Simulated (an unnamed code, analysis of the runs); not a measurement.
## (CH2)2 chain with nitrile ends, between Au electrodes: current against bias, fitted and tested on a withheld row

System: (CH2)2 chain with nitrile ends, between Au electrodes, 47 Au, 2 N, 4 C and 4 H in the cell. Electrodes: Au; the apex atoms were set 10.295 Å apart; the free molecule is N#CCCC#N. Cell as run: a = 8.825, b = 8.825, c = 24.369 Å, angles 90.0, 90.0, 60.0°, 57 atoms.

Method: DFT PBE, plane waves, PAW; relaxation of a junction, electrodes held but for their tips; Landauer integrals over the computed T(E), interpolated linearly between its energies (unnamed code). The program's warnings: lead step over 25 meV and xc potential rough in thin density. Semilocal functionals put a molecule's frontier levels too near the Fermi level, so conductances off resonance usually come out too high. The mesh of 4 × 4 points across the current is coarse: where the lead's channel count steps, T(E) can show bumps that belong to the mesh. Spin-orbit coupling is left out, which matters for the bands of heavy atoms. A cell with an odd number of electrons ran without spin; a level of the scatterer near the Fermi level could split if spin were allowed.

Current from the zero-bias T(E). The two levels move by half the bias each and T(E) is held rigid.

Computed values, one withheld:

| bias (V) | current (μA) |
| --- | --- |
| 0 | 0.00000 |
| 0.1 | ? |
| 0.2 | 0.01652 |
| 0.3 | 0.02569 |
| 0.4 | 0.03618 |
| 0.5 | 0.04841 |
| 0.6 | 0.06102 |
| 0.7 | 0.07243 |
| 0.8 | 0.08352 |

What current should the row at bias = 0.1 V hold? Fit a suitable law to the other rows.

**Law.** With a transmission fixed at zero bias and a window split evenly, the current is odd in the bias: the first term is the conductance and the next ones follow the change of the transmission across the window. In symbols, I = c1 V + c3 V³ + c5 V⁵, with current in μA.

**Fit.** Least squares on 7 rows gives c1 = 0.0784358, c3 = 0.092012 and c5 = -0.0807927.

| bias (V) | computed | fit | computed − fit |
| --- | --- | --- | --- |
| 0.2 | 0.01652 | 0.016397 | 0.000123 |
| 0.3 | 0.02569 | 0.025819 | -0.000129 |
| 0.4 | 0.03618 | 0.036436 | -0.000256 |
| 0.5 | 0.04841 | 0.048195 | 0.000215 |
| 0.6 | 0.06102 | 0.060654 | 0.000366 |
| 0.7 | 0.07243 | 0.072886 | -0.000456 |
| 0.8 | 0.08352 | 0.083385 | 0.000135 |

In this fit the linear term is a conductance of 0.00101 G₀ (G₀ = 77.48 μS).

**Prediction.** At bias = 0.1 V the law predicts 0.007935 μA. The computed value is 0.00807 μA, 0.000135 above the prediction. The row lies between zero, where the law vanishes, and the first fitted row, so this is an interpolation. The miss is smaller than the rms residual of the fit, 0.000268.

The run (unnamed code, SCF, transmission and DOS, PBE, H4Au47C4N2, 57 atoms, k-mesh 4×4×1, cutoff 420 eV) took 3.6 min on 1 × NVIDIA GB200 (shared by up to 2 runs) with 16 threads of Arm Neoverse V2, shared host.

[Hosts, paths, dates, database ids (printed as entryN), source tags and the programs' standing remarks are cut or masked in the printed files.]
